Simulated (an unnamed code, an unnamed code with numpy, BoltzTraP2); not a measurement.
# RbAgBr2 (invented, alpha-NaFeO2 type): band edges, effective masses and transport, part 2 of 3

Aim: where do the bands of RbAgBr2 (invented, alpha-NaFeO2 type) have their extrema, how heavy are electrons and holes, and what Seebeck coefficient follows?

unnamed code; DFT LDA, scalar-relativistic, plane waves, PAW.

So far, gap on the ground-state mesh (eV): step 2 (a first look on a coarse mesh) 1.93; step 3 (relaxing cell and atoms) 1.95; step 4 (relaxing cell and atoms, k-mesh 9×9×9, smearing width 0.02 eV) 1.94. The relaxed cell has a = 4.287, c = 21.082 Å (conventional setting).

**5. Tighter thresholds**

The runs that follow take small differences, which need a base closer to rest than an ordinary relaxation gives.

File input.yaml:

```yaml
crystal:
  lattice:
    - [2.1435778074, 1.2375952241, 7.0274800379]
    - [-2.1435778074, 1.2375952241, 7.0274800379]
    - [0.0, -2.4751904482, 7.0274800379]
  atoms:
    - { symbol: Rb, position: [1.0, 0.0, 0.0] }
    - { symbol: Ag, position: [0.5, 0.5, 0.5] }
    - { symbol: Br, position: [0.2322598203, 0.2322598203, 0.2322598203] }
    - { symbol: Br, position: [0.7677401797, 0.7677401797, 0.7677401797] }
kpoints:
  mp_grid: { grid: [9, 9, 9] }
hamiltonian:
  xc: lda
scf:
  occupations: { method: fixed }
output:
  forces: true
  stress: true
  eigenvalues: true
relax:
  adjacent_minimum: "off"
  f_tol: 0.001
  max_steps: 60
  cell: { stress_tol: 0.01 }
```

Run with:

```bash
$ dft run input.yaml --threads 2 --pin off --max-ram 5120MiB --backend cpu --events-out ev --progress --plain --runs-dir out
```

Numbers of over 12 decimals in the logs are rounded to 6 here.

Log:

```text
[...]
Crystal: 4 atoms, lattice volume = 111.858 Å³
Basis set: ecut = 420 eV, 2147 PW (Γ), FFT grids on a1−a3, a2−a3, a3
Bands: 26, of which v1, the nominal top of the filled ones, is band 21 counted from 1 (20 counted from 0)
Symmetry: 12 space group operations
[...]
k-points: 85 of 729
[...]
--- Relaxed structure (2 steps of the walk, 2 accepted, 1 SCFs on fresh bases) ---
[...]
cell:  # Å, volume = 111.8966 Å³
    - [2.143949, 1.237809, 7.027447]
    - [-2.143949, 1.237809, 7.027447]
    - [0, -2.475619, 7.027447]
  atoms:
    - { symbol: Rb, position: [1.0, -5.551115123125783e-17, 0.0] }
    - { symbol: Ag, position: [0.500000, 0.500000, 0.500000] }
    - { symbol: Br, position: [0.232267, 0.232267, 0.232267] }
    - { symbol: Br, position: [0.767733, 0.767733, 0.767733] }
[key lines of the parts left out:]
SCF converged after 5 iterations
Free energy (F): -16020.447264 eV
Fermi energy:    5.529264 eV
P = ⅓ Tr σ = 0.0001 GPa (0.001 kbar)
```

Wall time 6.3 s (2 threads of AMD EPYC 9R45, shared host); peak memory 0.57 GiB.

Little changed from the start: no atom moved by 0.005 Å and no cell edge by 0.1 %.

This step gave:

* pressure: 8.91e-5 GPa
* volume per atom: 27.97 Å³

**6. Bands over the whole zone**

Transport needs the bands over the whole zone. They are solved at fixed density on 18×18×18 points, with empty bands.

File input.yaml:

```yaml
crystal:
  lattice:
    - [2.1439487859, 1.2378094087, 7.0274466578]
    - [-2.1439487859, 1.2378094087, 7.0274466578]
    - [0.0, -2.4756188173, 7.0274466578]
  atoms:
    - { symbol: Rb, position: [1.0, 0.0, 0.0] }
    - { symbol: Ag, position: [0.5, 0.5, 0.5] }
    - { symbol: Br, position: [0.2322672203, 0.2322672203, 0.2322672203] }
    - { symbol: Br, position: [0.7677327797, 0.7677327797, 0.7677327797] }
kpoints:
  mp_grid: { grid: [9, 9, 9] }
  band_path:
    path:
      - [[0.0, 0.0, 0.0], [0.5, 0.5, 0.5], [0.81264997, 0.18735003, 0.5]]
      - [[0.5, -0.18735003, 0.18735003], [0.5, 0.0, 0.0], [0.0, 0.0, 0.0], [0.34367502, -0.34367502, 0.0]]
      - [[0.65632498, 0.0, 0.34367502], [0.5, 0.0, 0.5], [0.0, 0.0, 0.0]]
    npoints: 8
hamiltonian:
  xc: lda
scf:
  occupations: { method: gaussian, width: 0.01 }
  n_extra_bands: 10
output:
  eigenvalues: true
  boltztrap: { nscf_kmesh: [18, 18, 18] }
checkpoint:
  read: start.run
  write: ck
  compress: false
  write_wavefunctions: false
  write_every: 100000
```

Log:

```text
[...]
Crystal: 4 atoms, lattice volume = 111.897 Å³
Basis set: ecut = 420 eV, 2147 PW (Γ), FFT grids on a1−a3, a2−a3, a3
Bands: 31, of which v1, the nominal top of the filled ones, is band 21 counted from 1 (20 counted from 0)
Symmetry: 12 space group operations
[...]
k-points: 85 of 729
[...]
SCF iter   3: F=-16020.447264 eV  HF=-16020.447264 eV  |F-HF|=7.28e-11  |Δ(HF+E_count)|=  6.18e-11  Δρ=3.38e-7  dr2=1.07e-10  ethr=1.00e-12  ⟨swp⟩=1.0  Hψ=5623  notcnv=0
SCF 1 converged in 3 iterations: F = -16020.447264 eV  dr2 = 1.07e-10
[...]
NSCF: frozen V_eff on 59 k-points
[...]
SCF converged after 3 iterations
Free energy (F): -16020.447264 eV
[...]
Internal energy: -16020.447264 eV  (E = F + TS)
E sigma→0 (E₀):  -16020.447264 eV
Fermi energy:    6.498875 eV
[...]
--- Band table (eV; the first three rows and the last of 85) ---
  k-point 0: bands = [... 17 lower, 4.0760, 4.3521, 5.3745, 5.3745, 7.4684, 9.9654, 10.8449, 12.2007, ... 6 higher]
  k-point 1: bands = [... 17 lower, 4.0743, 4.3049, 5.2701, 5.3647, 7.9456, 10.1858, 10.9093, 11.9303, ... 6 higher]
  k-point 2: bands = [... 17 lower, 3.9812, 4.1548, 4.9704, 5.3778, 8.8580, 10.3453, 10.8922, 11.8469, ... 6 higher]
  k-point 84: bands = [... 17 lower, 3.9821, 4.1898, 5.2564, 5.4519, 8.8809, 9.8855, 10.1987, 11.8477, ... 6 higher]
```

The job ended after 12 s (2 threads; peak memory 1.1 GiB; 23 s of CPU time).

Electronic bands along the path, in eV, zero at the Fermi level of the run; v1 is the highest filled band, c1 the lowest empty one:

| point | v4 | v3 | v2 | v1 | c1 | c2 | c3 | c4 |
| --- | --- | --- | --- | --- | --- | --- | --- | --- |
| Γ | -2.42 | -2.15 | -1.12 | -1.12 | 0.97 | 3.47 | 4.35 | 5.70 |
| halfway | -2.51 | -2.49 | -1.04 | -1.04 | 1.53 | 3.30 | 4.03 | 5.63 |
| T | -2.58 | -2.58 | -0.96 | -0.96 | 2.29 | 3.04 | 3.57 | 5.40 |
| halfway | -2.52 | -2.45 | -1.59 | -1.14 | 2.96 | 3.75 | 4.56 | 4.72 |
| H2 | -2.73 | -2.65 | -1.41 | -1.27 | 3.65 | 4.55 | 4.59 | 6.17 |
| jump to H0 | -2.73 | -2.65 | -1.41 | -1.27 | 3.65 | 4.55 | 4.59 | 6.17 |
| halfway | -2.82 | -2.60 | -1.38 | -1.36 | 3.45 | 4.04 | 5.29 | 5.48 |
| L | -3.04 | -2.89 | -1.32 | -1.00 | 3.31 | 3.35 | 4.88 | 6.07 |
| halfway | -2.56 | -2.41 | -1.58 | -1.11 | 2.56 | 3.80 | 4.39 | 5.51 |
| Γ | -2.42 | -2.15 | -1.12 | -1.12 | 0.97 | 3.47 | 4.35 | 5.70 |
| halfway | -2.64 | -2.30 | -1.44 | -1.40 | 2.94 | 4.05 | 4.32 | 5.18 |
| S0 | -2.69 | -2.68 | -1.45 | -1.28 | 3.64 | 4.58 | 4.67 | 5.97 |
| jump to S2 | -2.69 | -2.68 | -1.45 | -1.28 | 3.64 | 4.58 | 4.67 | 5.97 |
| halfway | -2.80 | -2.71 | -1.43 | -1.17 | 3.22 | 3.79 | 4.34 | 6.30 |
| F | -2.92 | -2.72 | -1.48 | -1.16 | 2.79 | 3.45 | 4.03 | 7.11 |
| halfway | -2.59 | -2.55 | -1.37 | -1.06 | 2.75 | 3.56 | 4.21 | 5.61 |
| Γ | -2.42 | -2.15 | -1.12 | -1.12 | 0.97 | 3.47 | 4.35 | 5.70 |

The path shows an indirect gap of 1.94 eV (valence top at T, conduction bottom at Γ). The least direct gap is 2.09 eV.

**7. Curvature at the band edges**

The curvature is taken from levels at small steps around each extremum, in 13 directions and at two step lengths.

input.yaml, the sections that differ from step 6:

```yaml
kpoints:
  mp_grid: { grid: [9, 9, 9] }
output:
  eigenvalues: true
  eigenstates:
    kpoints:
      - [0.0, 0.0, 0.0]
      - [0.00272976, -0.00272976, 0.0]
      - [0.001576028, 0.001576028, -0.003152056]
      - [0.008947623, 0.008947623, 0.008947623]
      - [0.003044652, -0.000815812, -0.00222884]
      - [0.000815812, -0.003044652, 0.00222884]
      - [0.008257157, 0.004396693, 0.006326925]
      - [-0.004396693, -0.008257157, -0.006326925]
      [... 151 more points cut here ...]
# crystal, hamiltonian, scf, checkpoint: as in step 6
```

Log:

```text
[...]
Crystal: 4 atoms, lattice volume = 111.897 Å³
Basis set: ecut = 420 eV, 2147 PW (Γ), FFT grids on a1−a3, a2−a3, a3
Bands: 31, of which v1, the nominal top of the filled ones, is band 21 counted from 1 (20 counted from 0)
Symmetry: 12 space group operations
[...]
k-points: 85 of 729
[...]
SCF iter   3: F=-16020.447264 eV  HF=-16020.447264 eV  |F-HF|=7.28e-11  |Δ(HF+E_count)|=  6.18e-11  Δρ=3.38e-7  dr2=1.07e-10  ethr=1.00e-12  ⟨swp⟩=1.0  Hψ=5623  notcnv=0
SCF 1 converged in 3 iterations: F = -16020.447264 eV  dr2 = 1.07e-10
[...]
SCF converged after 3 iterations
Free energy (F): -16020.447264 eV
[...]
Internal energy: -16020.447264 eV  (E = F + TS)
E sigma→0 (E₀):  -16020.447264 eV
Fermi energy:    6.498875 eV
[...]
--- Band table (eV; the first three rows and the last of 85) ---
  k-point 0: bands = [... 17 lower, 4.0760, 4.3521, 5.3745, 5.3745, 7.4684, 9.9654, 10.8449, 12.2007, ... 6 higher]
  k-point 1: bands = [... 17 lower, 4.0743, 4.3049, 5.2701, 5.3647, 7.9456, 10.1858, 10.9093, 11.9303, ... 6 higher]
  k-point 2: bands = [... 17 lower, 3.9812, 4.1548, 4.9704, 5.3778, 8.8580, 10.3453, 10.8922, 11.8469, ... 6 higher]
  k-point 84: bands = [... 17 lower, 3.9821, 4.1898, 5.2564, 5.4519, 8.8809, 9.8855, 10.1987, 11.8477, ... 6 higher]
```

Run time: 4.6 s. Hardware: 2 threads; peak memory 0.58 GiB; 8.9 s of CPU time.

Numbers from this step:

| Property | Result |
| --- | --- |
| gap | 1.935 eV |
| least direct gap at the extrema | 2.094 eV |

Principal masses from central differences at 0.008 and 0.03 1/Å; none where several bands meet, where no mass tensor could be fitted or where the gap at the point is too small for a parabola. Band extrema:

| band | point | k1 | k2 | k3 | valleys in the zone | degeneracy | E - E_VBM (eV) | direct gap there (eV) | m1 (m_e) | m2 (m_e) | m3 (m_e) | DOS mass of one valley (m_e) | conductivity mass (m_e) | non-parabolicity (1/eV) |
| --- | --- | --- | --- | --- | --- | --- | --- | --- | --- | --- | --- | --- | --- | --- |
| conduction | Γ | 0 | 0 | 0 | 1 | 1 | 1.935 | 2.094 | 0.257 | 0.257 | 0.282 | 0.265 | 0.265 | - |
| valence | T | -0.5 | -0.5 | -0.5 | 1 | 2 | 0 | 3.255 | - | - | - | - | - | - |
| valence | L | 0 | 0 | -0.5 | 3 | 1 | -0.0398 | 4.316 | 0.496 | 1.58 | 7.7 | 1.82 | 1.08 | - |

Cartesian directions of the cell. Directional masses, by row:

| band | point | branch from the edge | offset from the edge (eV) | m along 100 (m_e) | m along 010 (m_e) | m along 001 (m_e) | m along 110 (m_e) | m along 101 (m_e) | m along 011 (m_e) | m along 111 (m_e) |
| --- | --- | --- | --- | --- | --- | --- | --- | --- | --- | --- |
| conduction | Γ | 1 | 0 | 0.257 | 0.257 | 0.282 | 0.257 | 0.269 | 0.269 | 0.265 |
| valence | T | 1 | 0 | 1.6 | 1.6 | 2.11 | 1.6 | 2.31 | 1.11 | 3.24 |
| valence | T | 2 | 0 | 0.397 | 0.398 | 2.11 | 0.398 | 0.623 | 0.877 | 0.476 |
| valence | L | 1 | 0 | 0.495 | 3.43 | 2.11 | 0.868 | 0.807 | 1.62 | 0.927 |

The band alignment (eV, zero at the valence-band maximum):

|  | energy (eV) |
| --- | --- |
| conduction Γ | 1.94 |
| valence T | 0.00 |
| valence T | 0.00 |
| valence L | -0.04 |

The refined gap is 1.935 eV, 4 meV under the value on the ground-state mesh, which misses an extremum.

**8. Boltzmann transport at constant relaxation time**

Boltzmann transport with one relaxation time: doping only moves the chemical potential, and τ drops out of the Seebeck and Hall coefficients.

This step: DFT LDA, scalar-relativistic, plane waves, PAW (unnamed code with numpy post-processing).

This step gave:

```yaml
hole_density_of_states_mass_at_300_k: 3.73 m_e, all valleys
electron_density_of_states_mass_at_300_k: 0.269 m_e, all valleys; rough where light
gap_used: 1.935 eV
```

Rigid bands, constant relaxation time; rows that the mesh does not resolve are left out; y agrees with x. Transport, by row, the first 40 of 47 rows:

| T (K) | doping (cm^-3, + holes) | mu - E_VBM (eV) | S x (uV/K) | S z (uV/K) | sigma/tau x (1/(Ω m s)) | sigma/tau z (1/(Ω m s)) | kappa_e/tau x (W/(m K s)) | kappa_e/tau z (W/(m K s)) | S² sigma/tau x (W/(m K² s)) | S² sigma/tau z (W/(m K² s)) | R_H, B along z (cm³/C) | Lorenz number (1e-8 V²/K²) | conductivity mass (m_e) | minority/majority carriers | mean S with tau ~ 1/DOS (uV/K) |
| --- | --- | --- | --- | --- | --- | --- | --- | --- | --- | --- | --- | --- | --- | --- | --- |
| 300 | -1.00e21 | 2.933 | -10.3 | -6.8 | 6.12e19 | 4.56e19 | 4.47e14 | 3.31e14 | 6.54e9 | 2.09e9 | -0.00619 | 2.43 | 0.503 | 9.60e-51 | 2.5 |
| 300 | -3.00e20 | 2.462 | -20 | -18.8 | 2.47e19 | 2.09e19 | 1.80e14 | 1.52e14 | 9.87e9 | 7.41e9 | -0.0208 | 2.42 | 0.361 | 2.60e-42 | -7.1 |
| 300 | -1.00e20 | 2.207 | -38.9 | -38 | 9.47e18 | 8.32e18 | 6.74e13 | 5.90e13 | 1.43e10 | 1.20e10 | -0.0625 | 2.37 | 0.31 | 1.50e-37 | -20.9 |
| 300 | -3.00e19 | 2.058 | -81.1 | -80.3 | 3.06e18 | 2.74e18 | 2.03e13 | 1.81e13 | 2.01e10 | 1.77e10 | -0.208 | 2.21 | 0.286 | 1.60e-34 | -52.7 |
| 300 | -1.00e19 | 1.986 | -144.9 | -144 | 1.05e18 | 9.44e17 | 6.38e12 | 5.72e12 | 2.20e10 | 1.96e10 | -0.624 | 2.02 | 0.278 | 7.70e-33 | -107.2 |
| 300 | -3.00e18 | 1.938 | -234.8 | -233.8 | 3.18e17 | 2.87e17 | 1.82e12 | 1.64e12 | 1.75e10 | 1.57e10 | -2.08 | 1.91 | 0.275 | 1.60e-31 | -190.7 |
| 300 | -1.00e18 | 1.905 | -325.1 | -324 | 1.06e17 | 9.61e16 | 5.97e11 | 5.37e11 | 1.12e10 | 1.01e10 | -6.25 | 1.87 | 0.274 | 1.80e-30 | -278.5 |
| 300 | -1.00e17 | 1.843 | -521.4 | -520.4 | 1.06e16 | 9.63e15 | 5.91e10 | 5.32e10 | 2.89e9 | 2.61e9 | -62.5 | 1.85 | 0.274 | 2.00e-28 | -473.6 |
| 300 | 1.00e17 | 0.1939 | 898.9 | 890.4 | 2.67e15 | 9.51e14 | 1.57e10 | 5.18e9 | 2.16e9 | 7.54e8 | 53.1 | 1.94 | 1.34 | 2.00e-28 | 791.7 |
| 300 | 1.00e18 | 0.1343 | 700.5 | 692 | 2.67e16 | 9.51e15 | 1.57e11 | 5.18e10 | 1.31e10 | 4.55e9 | 5.31 | 1.93 | 1.34 | 2.00e-30 | 593.4 |
| 300 | 3.00e18 | 0.1058 | 606 | 597.5 | 8.01e16 | 2.85e16 | 4.70e11 | 1.55e11 | 2.94e10 | 1.02e10 | 1.77 | 1.93 | 1.34 | 2.20e-31 | 498.9 |
| 300 | 1.00e19 | 0.0745 | 502.8 | 494.3 | 2.67e17 | 9.48e16 | 1.56e12 | 5.15e11 | 6.74e10 | 2.32e10 | 0.53 | 1.93 | 1.35 | 2.00e-32 | 395.9 |
| 300 | 3.00e19 | 0.0455 | 409.6 | 401.2 | 7.97e17 | 2.83e17 | 4.66e12 | 1.53e12 | 1.34e11 | 4.55e10 | 0.176 | 1.92 | 1.35 | 2.10e-33 | 303.2 |
| 300 | 1.00e20 | 0.0123 | 310.5 | 302.3 | 2.62e18 | 9.26e17 | 1.51e13 | 4.93e12 | 2.53e11 | 8.47e10 | 0.0517 | 1.9 | 1.37 | 1.80e-34 | 206.1 |
| 300 | 3.00e20 | -0.0213 | 226.6 | 218.4 | 7.61e18 | 2.66e18 | 4.27e13 | 1.36e13 | 3.91e11 | 1.27e11 | 0.0165 | 1.85 | 1.42 | 1.60e-35 | 128.2 |
| 300 | 1.00e21 | -0.0659 | 144.8 | 134.4 | 2.30e19 | 7.85e18 | 1.22e14 | 3.78e13 | 4.83e11 | 1.42e11 | 0.00458 | 1.75 | 1.57 | 8.60e-37 | 66.4 |
| 600 | -1.00e21 | 2.928 | -20.6 | -12.6 | 6.08e19 | 4.50e19 | 8.81e14 | 6.26e14 | 2.57e10 | 7.17e9 | -0.00621 | 2.39 | 0.508 | 2.30e-25 | 5.1 |
| 600 | -3.00e20 | 2.457 | -39.9 | -37.4 | 2.45e19 | 2.07e19 | 3.47e14 | 2.90e14 | 3.91e10 | 2.90e10 | -0.0209 | 2.35 | 0.364 | 6.80e-21 | -14.6 |
| 600 | -1.00e20 | 2.198 | -76 | -74.2 | 9.33e18 | 8.17e18 | 1.24e14 | 1.08e14 | 5.39e10 | 4.49e10 | -0.0626 | 2.22 | 0.315 | 3.00e-18 | -43.8 |
| 600 | -3.00e19 | 2.04 | -143.1 | -141.5 | 2.99e18 | 2.66e18 | 3.63e13 | 3.19e13 | 6.11e10 | 5.32e10 | -0.208 | 2.02 | 0.294 | 2.20e-16 | -102.1 |
| 600 | -1.00e19 | 1.951 | -223.7 | -222.2 | 1.02e18 | 9.09e17 | 1.17e13 | 1.03e13 | 5.09e10 | 4.49e10 | -0.625 | 1.9 | 0.287 | 3.60e-15 | -177.5 |
| 600 | -3.00e18 | 1.877 | -322 | -320.5 | 3.08e17 | 2.76e17 | 3.43e12 | 3.04e12 | 3.19e10 | 2.83e10 | -2.08 | 1.85 | 0.285 | 5.00e-14 | -273.3 |
| 600 | -1.00e18 | 1.817 | -415.1 | -413.6 | 1.03e17 | 9.21e16 | 1.14e12 | 1.01e12 | 1.77e10 | 1.58e10 | -6.25 | 1.84 | 0.284 | 4.80e-13 | -365.5 |
| 600 | -1.00e17 | 1.696 | -612.7 | -611.2 | 1.03e16 | 9.22e15 | 1.13e11 | 1.00e11 | 3.86e9 | 3.45e9 | -62.5 | 1.83 | 0.284 | 5.00e-11 | -562.8 |
| 600 | 1.00e17 | 0.4695 | 996.9 | 988.6 | 1.84e15 | 6.05e14 | 1.33e10 | 4.58e9 | 1.83e9 | 5.91e8 | 53.8 | 1.21 | 1.97 | 5.00e-11 | 918.7 |
| 600 | 1.00e18 | 0.3504 | 798.5 | 790.2 | 1.84e16 | 6.05e15 | 1.33e11 | 4.58e10 | 1.17e10 | 3.78e9 | 5.38 | 1.21 | 1.97 | 5.00e-13 | 720.4 |
| 600 | 3.00e18 | 0.2936 | 703.8 | 695.5 | 5.52e16 | 1.81e16 | 3.99e11 | 1.37e11 | 2.74e10 | 8.77e9 | 1.79 | 1.21 | 1.97 | 5.60e-14 | 625.7 |
| 600 | 1.00e19 | 0.2313 | 600.2 | 591.8 | 1.84e17 | 6.04e16 | 1.33e12 | 4.58e11 | 6.62e10 | 2.12e10 | 0.537 | 1.21 | 1.97 | 5.00e-15 | 522.2 |
| 600 | 3.00e19 | 0.1742 | 505.7 | 497.4 | 5.50e17 | 1.81e17 | 3.97e12 | 1.37e12 | 1.41e11 | 4.47e10 | 0.179 | 1.21 | 1.98 | 5.50e-16 | 428 |
| 600 | 1.00e20 | 0.1111 | 402.6 | 394.3 | 1.82e18 | 5.97e17 | 1.31e13 | 4.54e12 | 2.95e11 | 9.28e10 | 0.0536 | 1.21 | 1.99 | 4.90e-17 | 326.1 |
| 600 | 3.00e20 | 0.052 | 309.6 | 301.6 | 5.36e18 | 1.74e18 | 3.85e13 | 1.34e13 | 5.13e11 | 1.59e11 | 0.0177 | 1.21 | 2.04 | 5.20e-18 | 236.4 |
| 600 | 1.00e21 | -0.0178 | 210.7 | 203.4 | 1.67e19 | 5.35e18 | 1.20e14 | 4.24e13 | 7.41e11 | 2.21e11 | 0.00524 | 1.22 | 2.18 | 4.00e-19 | 147.7 |
| 900 | -3.00e20 | 2.447 | -59.5 | -55.5 | 2.42e19 | 2.03e19 | 4.95e14 | 4.06e14 | 8.56e10 | 6.25e10 | -0.0209 | 2.26 | 0.37 | 1.30e-13 | -23.4 |
| 900 | -1.00e20 | 2.182 | -108.8 | -105.9 | 9.13e18 | 7.95e18 | 1.73e14 | 1.47e14 | 1.08e11 | 8.92e10 | -0.0628 | 2.09 | 0.323 | 1.20e-11 | -66.7 |
| 900 | -3.00e19 | 2.008 | -188.3 | -185.9 | 2.90e18 | 2.56e18 | 5.06e13 | 4.37e13 | 1.03e11 | 8.84e10 | -0.209 | 1.93 | 0.304 | 3.80e-10 | -140.5 |
| 900 | -1.00e19 | 1.897 | -274.7 | -272.3 | 9.84e17 | 8.72e17 | 1.65e13 | 1.43e13 | 7.42e10 | 6.47e10 | -0.627 | 1.86 | 0.298 | 4.70e-9 | -223.9 |
| 900 | -3.00e18 | 1.795 | -375.3 | -373 | 2.97e17 | 2.64e17 | 4.92e12 | 4.27e12 | 4.18e10 | 3.67e10 | -2.09 | 1.83 | 0.296 | 5.90e-8 | -323.3 |
| 900 | -1.00e18 | 1.707 | -469.1 | -466.8 | 9.92e16 | 8.82e16 | 1.64e12 | 1.42e12 | 2.18e10 | 1.92e10 | -6.27 | 1.82 | 0.295 | 5.50e-7 | -416.7 |
| 900 | -1.00e17 | 1.527 | -667 | -664.8 | 9.93e15 | 8.83e15 | 1.64e11 | 1.42e11 | 4.42e9 | 3.90e9 | -62.7 | 1.82 | 0.295 | 5.60e-5 | -614.5 |
| 900 | 1.00e17 | 0.768 | 1035 | 1034 | 1.38e15 | 4.43e14 | 1.45e10 | 7.42e9 | 1.47e9 | 4.74e8 | 57.9 | 1.27 | 2.65 | 5.60e-5 | 874.6 |

Mean of the diagonal. Table of Seebeck coefficient by p-type doping:

| p-type doping (cm^-3) | 300 K (μV/K) | 600 K (μV/K) | 900 K (μV/K) |
| --- | --- | --- | --- |
| 1.0e17 | 896 | 994 | 1035 |
| 1.0e18 | 698 | 796 | 838 |
| 3.0e18 | 603 | 701 | 744 |
| 1.0e19 | 500 | 597 | 640 |
| 3.0e19 | 407 | 503 | 545 |
| 1.0e20 | 308 | 400 | 442 |
| 3.0e20 | 224 | 307 | 348 |
| 1.0e21 | 141 | 208 | 246 |

The density of states has structure finer than the step of the table below, so its rows give means over 0.1 eV, whole bins alone (the curve runs from -1.5 to 3.42 eV). Peaks (eV: height): -0.48: 14.7, -0.20: 14.8.

Density of states against energy, zero at the valence-band maximum; means over each step:

energy (eV), density of states (states/eV/cell) and a bar:
```
     -1.4        3.2 #########
     -1.3        2.7 ########
     -1.2        0.5 #
     -1.1        0.0 
     -1.0        0.0 
     -0.9        0.0 
     -0.8        0.1 
     -0.7        0.9 ###
     -0.6        2.5 #######
     -0.5        9.6 #############################
     -0.4        7.8 #######################
     -0.3        4.4 #############
     -0.2       10.1 ##############################
     -0.1        4.1 ############
      0.0        0.4 #
      0.1        0.0 
      0.2        0.0 
      0.3        0.0 
      0.4        0.0 
      0.5        0.0 
      0.6        0.0 
      0.7        0.0 
      0.8        0.0 
      0.9        0.0 
      1.0        0.0 
      1.1        0.0 
      1.2        0.0 
      1.3        0.0 
      1.4        0.0 
      1.5        0.0 
      1.6        0.0 
      1.7        0.0 
      1.8        0.0 
      1.9        0.0 
      2.0        0.0 
      2.1        0.0 
      2.2        0.1 
      2.3        0.1 
      2.4        0.1 
      2.5        0.1 
      2.6        0.1 
      2.7        0.2 
      2.8        0.2 #
      2.9        0.2 #
      3.0        0.3 #
      3.1        0.3 #
      3.2        0.4 #
      3.3        0.5 #
```

Settings: bands on 18×18×18 points, 3243 star functions (5 a point), sums on 120×120×120; no shift of the gap.

The thermal density-of-states mass of electrons, 0.27 mₑ, agrees with 0.27 mₑ from the curvature and the valley count.

(Part 2 of 3 ends here.)

[Launcher and loader lines and one remark on files are left out of these logs.]

[Logs are printed without paths, hosts, clocks, repeated set-up lines and the standing remarks that a program may print on its own settings, such as how far it seeks lower states.]

[Hosts, paths, dates, database ids (printed as entryN), source tags and the programs' standing remarks are cut or masked in the printed files.]
